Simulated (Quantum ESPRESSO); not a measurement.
# CsCl (caesium chloride type): gap and tunnelling decay against the lattice constant, part 2 of 4

Aim: the equilibrium lattice constant of CsCl (caesium chloride type), and how gap and tunnelling decay along [001] change around it.

Quantum ESPRESSO 7.5; plane-wave DFT, PBE, GBRV ultrasoft pseudopotentials.

So far: The structure; Ground state, a = 3.892 Å.

The structure was built from a prototype and need not be the compound's stable phase.

## Step 3: Complex band structure, a = 3.892 Å

Level of this step: complex band structure by pwcond; plane-wave DFT, PBE, GBRV ultrasoft pseudopotentials (Quantum ESPRESSO).

ikind = 0 solves one period of the crystal for all kz, real and complex, at each energy and k across. ewind and epsproj trim the two-dimensional plane-wave basis; nz1 sets the subslabs.

File a0.cbs.in:

```
&inputcond
  outdir = './out'
  prefixl = 'a0.scf'
  band_file = 'a0.cbs'
  ikind = 0
  ewind = 4.0
  epsproj = 1e-05
  nz1 = 7
  energy0 = 7.02
  denergy = -0.27
/
3
  0.00000000 0.00000000 1.00000000
  0.50000000 0.00000000 1.00000000
  0.50000000 0.50000000 1.00000000
31
```

Started as:

```sh
$ OMP_NUM_THREADS=1 mpirun -n 2 pwcond.x -in a0.cbs.in > a0.cbs.out
```

The log of the run:

```text
[banner, memory and clock lines left out]
Program PWCOND v.7.5 starts

          URL

     ./out/a0.scf.save/

     IMPORTANT: XC functional enforced from input :
     Exchange-correlation= PBE
                           (   1   4   3   4   0   0   0)
     Any further DFT definition will be discarded
     Please, verify this is what you really want

     Check: negative core charge=   -0.000001

     negative rho (up, down):  1.530E-02 0.000E+00
     Reading collected, re-writing distributed wavefunctions

===== INPUT FILE containing the left lead =====

     GEOMETRY:

     lattice parameter (alat)  =       7.3548  a.u.
     the volume                =     397.8461 (a.u.)^3
     the cross section         =      54.0933 (a.u.)^2
     l of the unit cell        =       1.0000 (alat)
     number of atoms/cell      =            2
     number of atomic types    =            2

     crystal axes: (cart. coord. in units of alat)
               a(1) = (  1.0000  0.0000  0.0000 )
               a(2) = (  0.0000  1.0000  0.0000 )
               a(3) = (  0.0000  0.0000  1.0000 )

   Cartesian axes

     site n.     atom                  positions (alat units)
          1        Cs     tau(  1)=(  0.0000  0.0000  1.0000  )
          2        Cl     tau(  2)=(  0.5000  0.5000  0.5000  )

     nr1s                      =           30
     nr2s                      =           30
     nr3s                      =           30
     nr1sx                     =           30
     nr2sx                     =           30
     nr3sx                     =           30
     nr1                       =           36
     nr2                       =           36
     nr3                       =           36
     nr1x                      =           36
     nr2x                      =           36
     nr3x                      =           36

 _______________________________
  Radii of nonlocal spheres:

     type       ibeta     ang. mom.          radius (alat units)
       Cs         1         0                    0.3150
       Cs         2         0                    0.3150
       Cs         3         1                    0.3150
       Cs         4         1                    0.3150
       Cs         5         2                    0.3150
       Cs         6         2                    0.3150
       Cl         1         0                    0.1775
       Cl         2         0                    0.1775
       Cl         3         1                    0.1775
       Cl         4         1                    0.1775
       Cl         5         2                    0.1775
       Cl         6         2                    0.1775
----- General information -----

----- Complex band structure calculation -----

     nrx                       =           30
     nry                       =           30
     nz1                       =            7

     energy0               =         7.0E+00
     denergy               =        -2.7E-01
     nenergy               =         31
     ecut2d                =         4.0E+01
     ewind                 =         4.0E+00
     epsproj               =         1.0E-05

     number of k_|| points=    3
                       cryst. coord.
        k(    1) = (   0.0000000   0.0000000), wk =   0.3333333
        k(    2) = (   0.5000000   0.0000000), wk =   0.3333333
        k(    3) = (   0.5000000   0.5000000), wk =   0.3333333
----- Information about left lead -----

     nocros                   =           18
     noins                    =           18
     norb                     =           54
     norbf                    =           54
     nrz                      =           30

      iorb      type   ibeta   ang. mom.   m       position (alat)
        1        1       1        0        1   taunew(   1)=(  0.0000  0.0000  0.0000)
        2        1       2        0        1   taunew(   2)=(  0.0000  0.0000  0.0000)
        3        1       3        1        1   taunew(   3)=(  0.0000  0.0000  0.0000)
        4        1       3        1        2   taunew(   4)=(  0.0000  0.0000  0.0000)
        5        1       3        1        3   taunew(   5)=(  0.0000  0.0000  0.0000)
        6        1       4        1        1   taunew(   6)=(  0.0000  0.0000  0.0000)
        7        1       4        1        2   taunew(   7)=(  0.0000  0.0000  0.0000)
        8        1       4        1        3   taunew(   8)=(  0.0000  0.0000  0.0000)
        9        1       5        2        1   taunew(   9)=(  0.0000  0.0000  0.0000)
       10        1       5        2        2   taunew(  10)=(  0.0000  0.0000  0.0000)
       11        1       5        2        3   taunew(  11)=(  0.0000  0.0000  0.0000)
       12        1       5        2        4   taunew(  12)=(  0.0000  0.0000  0.0000)
       13        1       5        2        5   taunew(  13)=(  0.0000  0.0000  0.0000)
       14        1       6        2        1   taunew(  14)=(  0.0000  0.0000  0.0000)
       15        1       6        2        2   taunew(  15)=(  0.0000  0.0000  0.0000)
       16        1       6        2        3   taunew(  16)=(  0.0000  0.0000  0.0000)
       17        1       6        2        4   taunew(  17)=(  0.0000  0.0000  0.0000)
       18        1       6        2        5   taunew(  18)=(  0.0000  0.0000  0.0000)
       19        2       1        0        1   taunew(  19)=(  0.5000  0.5000  0.5000)
       20        2       2        0        1   taunew(  20)=(  0.5000  0.5000  0.5000)
       21        2       3        1        1   taunew(  21)=(  0.5000  0.5000  0.5000)
       22        2       3        1        2   taunew(  22)=(  0.5000  0.5000  0.5000)
       23        2       3        1        3   taunew(  23)=(  0.5000  0.5000  0.5000)
       24        2       4        1        1   taunew(  24)=(  0.5000  0.5000  0.5000)
       25        2       4        1        2   taunew(  25)=(  0.5000  0.5000  0.5000)
       26        2       4        1        3   taunew(  26)=(  0.5000  0.5000  0.5000)
       27        2       5        2        1   taunew(  27)=(  0.5000  0.5000  0.5000)
       28        2       5        2        2   taunew(  28)=(  0.5000  0.5000  0.5000)
       29        2       5        2        3   taunew(  29)=(  0.5000  0.5000  0.5000)
       30        2       5        2        4   taunew(  30)=(  0.5000  0.5000  0.5000)
       31        2       5        2        5   taunew(  31)=(  0.5000  0.5000  0.5000)
       32        2       6        2        1   taunew(  32)=(  0.5000  0.5000  0.5000)
       33        2       6        2        2   taunew(  33)=(  0.5000  0.5000  0.5000)
       34        2       6        2        3   taunew(  34)=(  0.5000  0.5000  0.5000)
       35        2       6        2        4   taunew(  35)=(  0.5000  0.5000  0.5000)
       36        2       6        2        5   taunew(  36)=(  0.5000  0.5000  0.5000)
       37        1       1        0        1   taunew(  37)=(  0.0000  0.0000  1.0000)
       38        1       2        0        1   taunew(  38)=(  0.0000  0.0000  1.0000)
       39        1       3        1        1   taunew(  39)=(  0.0000  0.0000  1.0000)
       40        1       3        1        2   taunew(  40)=(  0.0000  0.0000  1.0000)
       41        1       3        1        3   taunew(  41)=(  0.0000  0.0000  1.0000)
       42        1       4        1        1   taunew(  42)=(  0.0000  0.0000  1.0000)
       43        1       4        1        2   taunew(  43)=(  0.0000  0.0000  1.0000)
       44        1       4        1        3   taunew(  44)=(  0.0000  0.0000  1.0000)
       45        1       5        2        1   taunew(  45)=(  0.0000  0.0000  1.0000)
       46        1       5        2        2   taunew(  46)=(  0.0000  0.0000  1.0000)
       47        1       5        2        3   taunew(  47)=(  0.0000  0.0000  1.0000)
       48        1       5        2        4   taunew(  48)=(  0.0000  0.0000  1.0000)
       49        1       5        2        5   taunew(  49)=(  0.0000  0.0000  1.0000)
       50        1       6        2        1   taunew(  50)=(  0.0000  0.0000  1.0000)
       51        1       6        2        2   taunew(  51)=(  0.0000  0.0000  1.0000)
       52        1       6        2        3   taunew(  52)=(  0.0000  0.0000  1.0000)
       53        1       6        2        4   taunew(  53)=(  0.0000  0.0000  1.0000)
       54        1       6        2        5   taunew(  54)=(  0.0000  0.0000  1.0000)
    k slab    z(k)  z(k+1)     crossing(iorb=1,norb)
    1   0.0000 0.0333 0.0333   111111111111111111000000000000000000000000000000000000
    2   0.0333 0.0667 0.0333   111111111111111111000000000000000000000000000000000000
    3   0.0667 0.1000 0.0333   111111111111111111000000000000000000000000000000000000
    4   0.1000 0.1333 0.0333   111111111111111111000000000000000000000000000000000000
    5   0.1333 0.1667 0.0333   111111111111111111000000000000000000000000000000000000
    6   0.1667 0.2000 0.0333   111111111111111111000000000000000000000000000000000000
    7   0.2000 0.2333 0.0333   111111111111111111000000000000000000000000000000000000
    8   0.2333 0.2667 0.0333   111111111111111111000000000000000000000000000000000000
    9   0.2667 0.3000 0.0333   111111111111111111000000000000000000000000000000000000
   10   0.3000 0.3333 0.0333   111111111111111111111111111111111111000000000000000000
   11   0.3333 0.3667 0.0333   000000000000000000111111111111111111000000000000000000
   12   0.3667 0.4000 0.0333   000000000000000000111111111111111111000000000000000000
   13   0.4000 0.4333 0.0333   000000000000000000111111111111111111000000000000000000
   14   0.4333 0.4667 0.0333   000000000000000000111111111111111111000000000000000000
   15   0.4667 0.5000 0.0333   000000000000000000111111111111111111000000000000000000
   16   0.5000 0.5333 0.0333   000000000000000000111111111111111111000000000000000000
   17   0.5333 0.5667 0.0333   000000000000000000111111111111111111000000000000000000
   18   0.5667 0.6000 0.0333   000000000000000000111111111111111111000000000000000000
   19   0.6000 0.6333 0.0333   000000000000000000111111111111111111000000000000000000
   20   0.6333 0.6667 0.0333   000000000000000000111111111111111111000000000000000000
   21   0.6667 0.7000 0.0333   000000000000000000111111111111111111111111111111111111
   22   0.7000 0.7333 0.0333   000000000000000000000000000000000000111111111111111111
   23   0.7333 0.7667 0.0333   000000000000000000000000000000000000111111111111111111
   24   0.7667 0.8000 0.0333   000000000000000000000000000000000000111111111111111111
   25   0.8000 0.8333 0.0333   000000000000000000000000000000000000111111111111111111
   26   0.8333 0.8667 0.0333   000000000000000000000000000000000000111111111111111111
   27   0.8667 0.9000 0.0333   000000000000000000000000000000000000111111111111111111
   28   0.9000 0.9333 0.0333   000000000000000000000000000000000000111111111111111111
   29   0.9333 0.9667 0.0333   000000000000000000000000000000000000111111111111111111
   30   0.9667 1.0000 0.0333   000000000000000000000000000000000000111111111111111111
 ngper, shell number =          177          27
 ngper, n2d =          177         110
---  E-Ef =    7.0200000  k =    0.0000000   0.0000000
---  ie =          1  ik =          1
 Nchannels of the left tip =            2
 Right moving states:
   k1(2pi/a)   k2(2pi/a)   E-Ef (eV)
   0.1755169   0.0000000   7.0200000
   0.2722038   0.0000000   7.0200000
 Left moving states:
   k1(2pi/a)   k2(2pi/a)   E-Ef (eV)
  -0.1755169   0.0000000   7.0200000
  -0.2722039   0.0000000   7.0200000

---  E-Ef =    6.7500000  k =    0.0000000   0.0000000
---  ie =          2  ik =          1
 Nchannels of the left tip =            2
 Right moving states:
   k1(2pi/a)   k2(2pi/a)   E-Ef (eV)
   0.1424860   0.0000000   6.7500000
   0.2465838   0.0000000   6.7500000
 Left moving states:
   k1(2pi/a)   k2(2pi/a)   E-Ef (eV)
  -0.1424859   0.0000000   6.7500000
  -0.2465838   0.0000000   6.7500000
[... further energies and points left out ...]
---  E-Ef =   -0.8100000  k =    0.5000000   0.5000000
---  ie =         30  ik =          3
 Nchannels of the left tip =            3
 Right moving states:
   k1(2pi/a)   k2(2pi/a)   E-Ef (eV)
  -0.1866515  -0.0000000  -0.8100000
  -0.1866515  -0.0000000  -0.8100000
  -0.2062645  -0.0000000  -0.8100000
 Left moving states:
   k1(2pi/a)   k2(2pi/a)   E-Ef (eV)
   0.1866515  -0.0000000  -0.8100000
   0.1866515  -0.0000000  -0.8100000
   0.2062645  -0.0000000  -0.8100000

---  E-Ef =   -1.0800000  k =    0.5000000   0.5000000
---  ie =         31  ik =          3
 Nchannels of the left tip =            3
 Right moving states:
   k1(2pi/a)   k2(2pi/a)   E-Ef (eV)
  -0.2621331  -0.0000000  -1.0800000
  -0.2621331  -0.0000000  -1.0800000
  -0.2685384  -0.0000000  -1.0800000
 Left moving states:
   k1(2pi/a)   k2(2pi/a)   E-Ef (eV)
   0.2621331  -0.0000000  -1.0800000
   0.2621331  -0.0000000  -1.0800000
   0.2685384  -0.0000000  -1.0800000

Note: The following floating-point exceptions are signalling: IEEE_UNDERFLOW_FLAG IEEE_DENORMAL
Note: The following floating-point exceptions are signalling: IEEE_UNDERFLOW_FLAG IEEE_DENORMAL
```

It took 43 s on 2 MPI ranks of Intel Xeon Platinum 8488C (Sapphire Rapids), shared host; peak memory 0.16 GiB.

Numbers from this step:

```
peak of the smallest κ at the zone centre : 0.379 Å⁻¹
energy of the peak at the zone centre     : 2.7 eV
peak of the smallest κ at (1/2, 0)        : 0.59 Å⁻¹
peak of the smallest κ at (1/2, 1/2)      : 0.389 Å⁻¹
```

K across = (0, 0) in the cell's reciprocal vectors; values within 0.0025 1/Å of each other count once, columns are sorted by size at each energy, a dash where no further value was kept. Im kz of the slowest decaying states against energy, zero at the highest filled level of the SCF mesh:

```tsv
energy (eV)	decay 1 (Å⁻¹)	decay 2 (Å⁻¹)	decay 3 (Å⁻¹)
-1.08	0.482	0.552	1.36
-0.81	0.391	0.548	1.33
-0.27	0.539	1.27	1.37
0.00	0.024	0.028	0.533
0.54	0.242	0.517	0.523
0.81	0.283	0.508	0.621
1.35	0.335	0.487	0.788
1.62	0.352	0.474	0.907
1.89	0.364	0.461	0.961
2.43	0.377	0.43	0.91
2.70	0.379	0.413	0.865
3.24	0.368	0.379	0.768
3.51	0.347	0.371	0.714
4.05	0.29	0.351	0.589
4.32	0.255	0.337	0.514
4.59	0.212	0.32	0.425
5.13	0.045	0.089	0.272
5.40	0.24	0.851	1.31
5.94	0.137	0.817	1.24
6.21	0.799	1.20	1.26
6.75	0.159	0.757	1.13
7.02	0.195	0.735	1.09
```

K across = (1/2, 0) in the cell's reciprocal vectors; values within 0.0025 1/Å of each other count once, columns are sorted by size at each energy, a dash where no further value was kept. Table of Im kz of the slowest decaying states by energy, zero at the highest filled level of the SCF mesh:

```tsv
energy (eV)	decay 1 (Å⁻¹)	decay 2 (Å⁻¹)	decay 3 (Å⁻¹)
-1.08	0.574	0.703	0.923
-0.81	0.49	0.565	0.885
-0.27	0.223	0.391	0.408
0.00	0.341	0.407	0.485
0.54	0.47	0.556	0.589
0.81	0.51	0.574	0.606
1.35	0.561	0.595	0.619
1.62	0.575	0.601	0.619
1.89	0.585	0.604	0.615
2.43	0.582	0.59	0.599
2.70	0.564	0.587	0.602
3.24	0.526	0.556	0.571
3.51	0.507	0.537	0.558
4.05	0.465	0.491	0.522
4.32	0.442	0.463	0.498
4.59	0.418	0.432	0.469
5.13	0.357	0.362	0.395
5.40	0.308	0.329	0.344
5.94	0.164	0.168	0.242
6.21	0.172	0.471	0.524
6.75	0.048	0.432	0.448
7.02	0.152	0.403	0.41
```

K across = (1/2, 1/2) in the cell's reciprocal vectors; values within 0.0025 1/Å of each other count once, columns are sorted by size at each energy, a dash where no further value was kept. Im kz of the slowest decaying states against energy, zero at the highest filled level of the SCF mesh:

```tsv
energy (eV)	decay 1 (Å⁻¹)	decay 2 (Å⁻¹)	decay 3 (Å⁻¹)
-1.08	0.518	1.65	2.18
-0.81	0.519	1.62	2.16
-0.54	0.518	1.60	2.14
-0.27	0.193	0.517	1.58
0.00	0.168	0.295	0.515
0.27	0.24	0.36	0.511
0.54	0.286	0.409	0.506
0.81	0.318	0.448	0.501
1.08	0.342	0.48	0.495
1.35	0.36	0.488	0.506
1.62	0.372	0.479	0.529
1.89	0.381	0.47	0.548
2.16	0.387	0.46	0.564
2.43	0.389	0.449	0.578
2.70	0.389	0.436	0.589
2.97	0.386	0.423	0.599
3.24	0.381	0.408	0.607
3.51	0.374	0.392	0.613
3.78	0.364	0.374	0.618
4.05	0.351	0.355	0.622
4.32	0.333	0.336	0.624
4.59	0.309	0.317	0.625
4.86	0.283	0.295	0.624
5.13	0.251	0.268	0.622
5.40	0.214	0.234	0.618
5.67	0.168	0.19	0.611
5.94	0.099	0.127	0.602
6.21	0.59	0.872	1.57
6.48	0.573	0.833	1.55
6.75	0.548	0.796	1.52
7.02	0.513	0.761	1.49
```

## Step 4: SCF with pw.x, a = 4.016 Å

File a1.scf.in:

```
&control
  prefix = 'a1.scf'
  outdir = './out'
  pseudo_dir = './pseudo'
  calculation = 'scf'
  tprnfor = .true.
/
&system
  ibrav = 0
  nat = 2
  ntyp = 2
  ecutwfc = 40
  ecutrho = 200
  occupations = 'fixed'
  nbnd = 12
/
&electrons
  conv_thr = 1e-09
  mixing_beta = 0.6
  electron_maxstep = 120
/
ATOMIC_SPECIES
  Cs  132.9055  cs_pbe_v1.uspp.F.UPF
  Cl  35.4500  cl_pbe_v1.4.uspp.F.UPF
CELL_PARAMETERS angstrom
  4.01600000000000 0.00000000000000 0.00000000000000
  0.00000000000000 4.01600000000000 0.00000000000000
  0.00000000000000 0.00000000000000 4.01600000000000
ATOMIC_POSITIONS crystal
  Cs  0.000000000000 0.000000000000 0.000000000000
  Cl  0.500000000000 0.500000000000 0.500000000000
K_POINTS automatic
  6 6 6 0 0 0
```

Started as:

```sh
$ OMP_NUM_THREADS=1 mpirun -n 2 pw.x -nk 2 -in a1.scf.in > a1.scf.out
```

The log of the run:

```text
[banner, memory and clock lines left out]
Program PWSCF v.7.5 starts
[...]
Message from routine setup:
[...]
number of electrons       =        16.00
     number of Kohn-Sham states=           12
     kinetic-energy cutoff     =      40.0000  Ry
     charge density cutoff     =     200.0000  Ry
[...]
number of k points=    20
[...]
Dense  grid:    20815 G-vectors     FFT dimensions: (  36,  36,  36)
[...]
negative rho (up, down):  1.567E-02 0.000E+00
     Starting wfcs are   17 randomized atomic wfcs
[...]
negative rho (up, down):  1.611E-02 0.000E+00
[...]
estimated scf accuracy    <       0.07429410 Ry
[...]
negative rho (up, down):  1.554E-02 0.000E+00
[...]
estimated scf accuracy    <       0.01072897 Ry
[...]
negative rho (up, down):  1.525E-02 0.000E+00
[...]
estimated scf accuracy    <       0.00052246 Ry
[...]
negative rho (up, down):  1.528E-02 0.000E+00
[...]
estimated scf accuracy    <       0.00001447 Ry
[...]
negative rho (up, down):  1.529E-02 0.000E+00
[...]
estimated scf accuracy    <       0.00000038 Ry
[...]
negative rho (up, down):  1.529E-02 0.000E+00
[...]
estimated scf accuracy    <          9.6E-09 Ry
[...]
negative rho (up, down):  1.529E-02 0.000E+00
[...]
highest occupied, lowest unoccupied level (ev):     3.7562    9.0773
!    total energy              =     -96.63622372 Ry
     estimated scf accuracy    <          2.3E-10 Ry
[...]
one-electron contribution =      -4.19357582 Ry
     hartree contribution      =       9.30847533 Ry
     xc contribution           =     -39.83467452 Ry
     ewald contribution        =     -61.91644871 Ry
     convergence has been achieved in   7 iterations
     negative rho (up, down):  1.529E-02 0.000E+00
[...]
Total force =     0.000000     Total SCF correction =     0.000000
[...]
```

Elapsed: 4.1 s, on 2 MPI ranks; peak memory 0.19 GiB; 7.8 s of CPU time.

Read from the output:

| Property | Result |
| --- | --- |
| free energy | -1314.8028 eV |
| valence top, on the run's zero | 3.756 eV |
| conduction bottom, on the run's zero | 9.077 eV |
| gap by band count | 5.321 eV |

[end of part 2 of 4]

[Logs are printed without paths, hosts, clocks, repeated set-up lines and the standing remarks that a program may print on its own settings, such as how far it seeks lower states.]

[Hosts, paths, dates, database ids (printed as entryN), source tags and the programs' standing remarks are cut or masked in the printed files.]

[Maps of the electrostatic potential energy from the unnamed code leave out the sawtooth potential of an applied field or a dipole correction, so their vacuum need not be flat; planar profiles and work functions include it.]
